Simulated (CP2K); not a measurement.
# NEXAFS of dimethylsilane from linear-response TDDFT, part 2 of 2

Wanted: line positions and strengths at the Si L₂,₃ edge of dimethylsilane.

CP2K 2026.2; core excitations of dimethylsilane by linear-response TDDFT with core-valence separation.

So far. Step 2 (Relaxing the start structure): The optimisation converged. Bond lengths (Å): C1–Si2 1.876, Si2–C3 1.877, C–H 1.099, Si–H 1.496. Step 4 (GW2X correction, Si L₂,₃ edge): The lowest line over the strength cut lies at 104.85 eV, against 101.31 eV (PBEh(45%), aug-pc-1).

## 5. Another functional, Si L₂,₃ edge

Level of this step: core excitations by linear-response TDDFT with core-valence separation, all-electron GAPW, PBE0, spin-orbit coupling (CP2K).

Changed: functional from PBEh(45%) to PBE0.

File run.inp:

```
&GLOBAL
  PROJECT mol
  RUN_TYPE ENERGY
  PRINT_LEVEL LOW
  PREFERRED_DIAG_LIBRARY SCALAPACK
&END GLOBAL
&FORCE_EVAL
  &DFT
    BASIS_SET_FILE_NAME EMSL_BASIS_SETS
    POTENTIAL_FILE_NAME POTENTIAL
    AUTO_BASIS RI_XAS MEDIUM
    CHARGE 0
    &MGRID
      CUTOFF 300
      REL_CUTOFF 50
      NGRIDS 5
    &END MGRID
    &QS
      METHOD GAPW
    &END QS
    &POISSON
      PERIODIC NONE
      PSOLVER WAVELET
    &END POISSON
    &SCF
      SCF_GUESS ATOMIC
      EPS_SCF 1.0E-07
      MAX_SCF 60
    &END SCF
    &RELATIVISTIC
      METHOD ZORA
      ZORA_TYPE MP
      TRANSFORMATION ATOM
    &END RELATIVISTIC
    &XC
      &XC_FUNCTIONAL
        &HYB_GGA_XC_PBEH
        &END HYB_GGA_XC_PBEH
      &END XC_FUNCTIONAL
      &HF
        FRACTION 0.25
        &MEMORY
          MAX_MEMORY 3600
        &END MEMORY
      &END HF
    &END XC
    &XAS_TDP
      &DONOR_STATES
        DEFINE_EXCITED BY_INDEX
        ATOM_LIST 2
        STATE_TYPES 2p
        N_SEARCH 7
        LOCALIZE
      &END DONOR_STATES
      TAMM_DANCOFF T
      N_EXCITED 16
      EXCITATIONS RCS_SINGLET
      EXCITATIONS RCS_TRIPLET
      SOC
      GRID Si 150 200
      &KERNEL
        RI_REGION 3
        &XC_FUNCTIONAL
          &HYB_GGA_XC_PBEH
          &END HYB_GGA_XC_PBEH
        &END XC_FUNCTIONAL
        &EXACT_EXCHANGE
          FRACTION 0.25
        &END EXACT_EXCHANGE
      &END KERNEL
    &END XAS_TDP
    &LOCALIZE
    &END LOCALIZE
  &END DFT
  &SUBSYS
    &CELL
      ABC 13 13 13
      PERIODIC NONE
    &END CELL
    &TOPOLOGY
      &CENTER_COORDINATES
      &END CENTER_COORDINATES
    &END TOPOLOGY
    &COORD
      C     1.462417    0.609872   -0.054427
      Si    0.115348   -0.638337    0.330823
      C    -1.567059   -0.036800   -0.243738
      H     2.445509    0.254071    0.283785
      H     1.263454    1.569515    0.444016
      H     1.527064    0.799431   -1.135371
      H     0.078501   -0.894030    1.804618
      H     0.435419   -1.939652   -0.334344
      H    -2.353125   -0.769996   -0.016625
      H    -1.835216    0.908072    0.250378
      H    -1.572312    0.137854   -1.329116
    &END COORD
    &KIND C
      BASIS_SET aug-pc-1
      POTENTIAL ALL
    &END KIND
    &KIND Si
      BASIS_SET aug-pc-1
      POTENTIAL ALL
    &END KIND
    &KIND H
      BASIS_SET aug-pc-1
      POTENTIAL ALL
    &END KIND
  &END SUBSYS
&END FORCE_EVAL
```

Command:

```sh
OMP_NUM_THREADS=2 cp2k.psmp -i run.inp -o run.out
```

Numbers of over 12 decimals in the logs are rounded to 6 here.

The log of the run:

```text
 [... SCF ...]
 Total energy:                                              -371.199719
 [...]
  # Start of calculations for donor state of type 2p for atom   2 of kind Si
    The following localized MO(s) have been associated with the donor state(s)
    based on the overlap with the components of a minimal STO basis:
                                             Spin   MO index     overlap(sum)
                                                1          5          1.47204
[...]
1         7      1.000
    Calculations done:
    First singlet XAS excitation energy (eV):                 98.033582
    First triplet XAS excitation energy (eV):                 97.949238
    First SOC XAS excitation energy (eV):                     97.766291
  !===========================================================================!
  !     End of TDDFPT driven X-rays absorption spectroscopy calculations      !
  !===========================================================================!
 ENERGY| Total FORCE_EVAL ( QS ) energy [hartree]           -371.199719
```

Wall time 48 s (2 threads of Arm Neoverse V1, shared host); peak memory 1.5 GiB.

The lowest line over the strength cut lies at 97.82 eV, against 101.31 eV (PBEh(45%), aug-pc-1).

## 6. GW2X on another functional, Si L₂,₃ edge

Changed: functional from PBEh(45%) to PBE0 and GW2X switched on. The orbitals of the earlier run with this functional and basis are copied in, so most of the SCF is skipped.

File run.inp:

```
&GLOBAL
  PROJECT mol
  RUN_TYPE ENERGY
  PRINT_LEVEL LOW
  PREFERRED_DIAG_LIBRARY SCALAPACK
&END GLOBAL
&FORCE_EVAL
  &DFT
    BASIS_SET_FILE_NAME EMSL_BASIS_SETS
    POTENTIAL_FILE_NAME POTENTIAL
    AUTO_BASIS RI_XAS MEDIUM
    CHARGE 0
    &MGRID
      CUTOFF 300
      REL_CUTOFF 50
      NGRIDS 5
    &END MGRID
    &QS
      METHOD GAPW
    &END QS
    &POISSON
      PERIODIC NONE
      PSOLVER WAVELET
    &END POISSON
    &SCF
      SCF_GUESS RESTART
      EPS_SCF 1.0E-07
      MAX_SCF 60
    &END SCF
    &RELATIVISTIC
      METHOD ZORA
      ZORA_TYPE MP
      TRANSFORMATION ATOM
    &END RELATIVISTIC
    &XC
      &XC_FUNCTIONAL
        &HYB_GGA_XC_PBEH
        &END HYB_GGA_XC_PBEH
      &END XC_FUNCTIONAL
      &HF
        FRACTION 0.25
        &MEMORY
          MAX_MEMORY 3600
        &END MEMORY
      &END HF
    &END XC
    &XAS_TDP
      &DONOR_STATES
        DEFINE_EXCITED BY_INDEX
        ATOM_LIST 2
        STATE_TYPES 2p
        N_SEARCH 7
        LOCALIZE
      &END DONOR_STATES
      TAMM_DANCOFF T
      N_EXCITED 16
      EXCITATIONS RCS_SINGLET
      EXCITATIONS RCS_TRIPLET
      SOC
      GRID Si 150 200
      &KERNEL
        RI_REGION 3
        &XC_FUNCTIONAL
          &HYB_GGA_XC_PBEH
          &END HYB_GGA_XC_PBEH
        &END XC_FUNCTIONAL
        &EXACT_EXCHANGE
          FRACTION 0.25
        &END EXACT_EXCHANGE
      &END KERNEL
      &GW2X
      &END GW2X
    &END XAS_TDP
    &LOCALIZE
    &END LOCALIZE
  &END DFT
  &SUBSYS
    &CELL
      ABC 13 13 13
      PERIODIC NONE
    &END CELL
    &TOPOLOGY
      &CENTER_COORDINATES
      &END CENTER_COORDINATES
    &END TOPOLOGY
    &COORD
      C     1.462417    0.609872   -0.054427
      Si    0.115348   -0.638337    0.330823
      C    -1.567059   -0.036800   -0.243738
      H     2.445509    0.254071    0.283785
      H     1.263454    1.569515    0.444016
      H     1.527064    0.799431   -1.135371
      H     0.078501   -0.894030    1.804618
      H     0.435419   -1.939652   -0.334344
      H    -2.353125   -0.769996   -0.016625
      H    -1.835216    0.908072    0.250378
      H    -1.572312    0.137854   -1.329116
    &END COORD
    &KIND C
      BASIS_SET aug-pc-1
      POTENTIAL ALL
    &END KIND
    &KIND Si
      BASIS_SET aug-pc-1
      POTENTIAL ALL
    &END KIND
    &KIND H
      BASIS_SET aug-pc-1
      POTENTIAL ALL
    &END KIND
  &END SUBSYS
&END FORCE_EVAL
```

The log of the run:

```text
 [... SCF ...]
 Total energy:                                              -371.199719
 [...]
  # Start of calculations for donor state of type 2p for atom   2 of kind Si
    The following localized MO(s) have been associated with the donor state(s)
    based on the overlap with the components of a minimal STO basis:
                                             Spin   MO index     overlap(sum)
                                                1          5          1.47204
[...]
First SOC XAS excitation energy (eV):                    105.639750
    Ionization potentials for XPS (GW2X + SOC):              107.582025
                                                             106.997164
                                                             106.983247
  !===========================================================================!
  !     End of TDDFPT driven X-rays absorption spectroscopy calculations      !
  !===========================================================================!
 ENERGY| Total FORCE_EVAL ( QS ) energy [hartree]           -370.209800
```

It took 19 s on 2 threads; peak memory 1.5 GiB; 31 s of CPU time.

The closing ENERGY line (-370.210 Ha) differs from the SCF total energy (-371.200 Ha); it is printed after the GW2X step and isn't used here.

The lowest line over the strength cut lies at 105.69 eV, against 101.31 eV (PBEh(45%), aug-pc-1).

Core ionisation energies at this level: Si2 106.98/107.00/107.58 eV; the 2p½ level lies 0.59 eV above the 2p3/2 pair.

## 7. Another basis, Si L₂,₃ edge

Changed: basis from aug-pc-1 to pc-1.

File run.inp:

```
&GLOBAL
  PROJECT mol
  RUN_TYPE ENERGY
  PRINT_LEVEL LOW
  PREFERRED_DIAG_LIBRARY SCALAPACK
&END GLOBAL
&FORCE_EVAL
  &DFT
    BASIS_SET_FILE_NAME EMSL_BASIS_SETS
    POTENTIAL_FILE_NAME POTENTIAL
    AUTO_BASIS RI_XAS MEDIUM
    CHARGE 0
    &MGRID
      CUTOFF 300
      REL_CUTOFF 50
      NGRIDS 5
    &END MGRID
    &QS
      METHOD GAPW
    &END QS
    &POISSON
      PERIODIC NONE
      PSOLVER WAVELET
    &END POISSON
    &SCF
      SCF_GUESS ATOMIC
      EPS_SCF 1.0E-07
      MAX_SCF 60
    &END SCF
    &RELATIVISTIC
      METHOD ZORA
      ZORA_TYPE MP
      TRANSFORMATION ATOM
    &END RELATIVISTIC
    &XC
      &XC_FUNCTIONAL
        &HYB_GGA_XC_PBEH
          _BETA 0.45
        &END HYB_GGA_XC_PBEH
      &END XC_FUNCTIONAL
      &HF
        FRACTION 0.45
        &MEMORY
          MAX_MEMORY 3600
        &END MEMORY
      &END HF
    &END XC
    &XAS_TDP
      &DONOR_STATES
        DEFINE_EXCITED BY_INDEX
        ATOM_LIST 2
        STATE_TYPES 2p
        N_SEARCH 7
        LOCALIZE
      &END DONOR_STATES
      TAMM_DANCOFF T
      N_EXCITED 16
      EXCITATIONS RCS_SINGLET
      EXCITATIONS RCS_TRIPLET
      SOC
      GRID Si 150 200
      &KERNEL
        RI_REGION 3
        &XC_FUNCTIONAL
          &HYB_GGA_XC_PBEH
            _BETA 0.45
          &END HYB_GGA_XC_PBEH
        &END XC_FUNCTIONAL
        &EXACT_EXCHANGE
          FRACTION 0.45
        &END EXACT_EXCHANGE
      &END KERNEL
    &END XAS_TDP
    &LOCALIZE
    &END LOCALIZE
  &END DFT
  &SUBSYS
    &CELL
      ABC 13 13 13
      PERIODIC NONE
    &END CELL
    &TOPOLOGY
      &CENTER_COORDINATES
      &END CENTER_COORDINATES
    &END TOPOLOGY
    &COORD
      C     1.462417    0.609872   -0.054427
      Si    0.115348   -0.638337    0.330823
      C    -1.567059   -0.036800   -0.243738
      H     2.445509    0.254071    0.283785
      H     1.263454    1.569515    0.444016
      H     1.527064    0.799431   -1.135371
      H     0.078501   -0.894030    1.804618
      H     0.435419   -1.939652   -0.334344
      H    -2.353125   -0.769996   -0.016625
      H    -1.835216    0.908072    0.250378
      H    -1.572312    0.137854   -1.329116
    &END COORD
    &KIND C
      BASIS_SET pc-1
      POTENTIAL ALL
    &END KIND
    &KIND Si
      BASIS_SET pc-1
      POTENTIAL ALL
    &END KIND
    &KIND H
      BASIS_SET pc-1
      POTENTIAL ALL
    &END KIND
  &END SUBSYS
&END FORCE_EVAL
```

The log of the run:

```text
 [... SCF ...]
 Total energy:                                              -371.236694
 [...]
  # Start of calculations for donor state of type 2p for atom   2 of kind Si
    The following localized MO(s) have been associated with the donor state(s)
    based on the overlap with the components of a minimal STO basis:
                                             Spin   MO index     overlap(sum)
                                                1          5          1.47601
[...]
1         7      1.000
    Calculations done:
    First singlet XAS excitation energy (eV):                101.928219
    First triplet XAS excitation energy (eV):                101.575556
    First SOC XAS excitation energy (eV):                    101.454208
  !===========================================================================!
  !     End of TDDFPT driven X-rays absorption spectroscopy calculations      !
  !===========================================================================!
 ENERGY| Total FORCE_EVAL ( QS ) energy [hartree]           -371.236694
```

The job ended after 32 s (2 threads; peak memory 1.2 GiB).

The lowest line over the strength cut lies at 101.61 eV, against 101.31 eV (PBEh(45%), aug-pc-1).

```
                       atom  energy (eV)  states  strength, one atom
Si2 (bonded to 2 C and 2 H)       101.61       1              0.0004
                                  101.67       2              0.0036
                                  101.69       2              0.0052
                                  101.71       2              0.0006
```

## 8. The Si L₂,₃ edge level by level

| level | exact exchange (%) | Si2 (eV) |
| --- | --- | --- |
| PBE0 | 25 | 98.6 |
| PBEh(45%) | 45 | 102.0 |
| PBE0 + GW2X | 25 | 106.4 |
| PBEh(45%) + GW2X | 45 | 105.5 |

First maxima of the broadened partial spectra.

## 9. What came out

```yaml
si_l_edge_leading_lines_pbeh_45_gw2x: Si2 105.08 eV
```

In words: Lines are vertical, at one geometry, with no vibrational structure. GW2X ionisation energies and lines can be off by 1 to 2 eV either way, and a good line position may hide errors that cancel. Rydberg lines, and the discretised continuum above threshold, depend on the basis and the box.

[Banner, clock and machine lines of the logs are left out without a mark of their own.]

[Logs are printed without paths, hosts, clocks, repeated set-up lines and the standing remarks that a program may print on its own settings, such as how far it seeks lower states.]

[Hosts, paths, dates, database ids (printed as entryN), source tags and the programs' standing remarks are cut or masked in the printed files.]
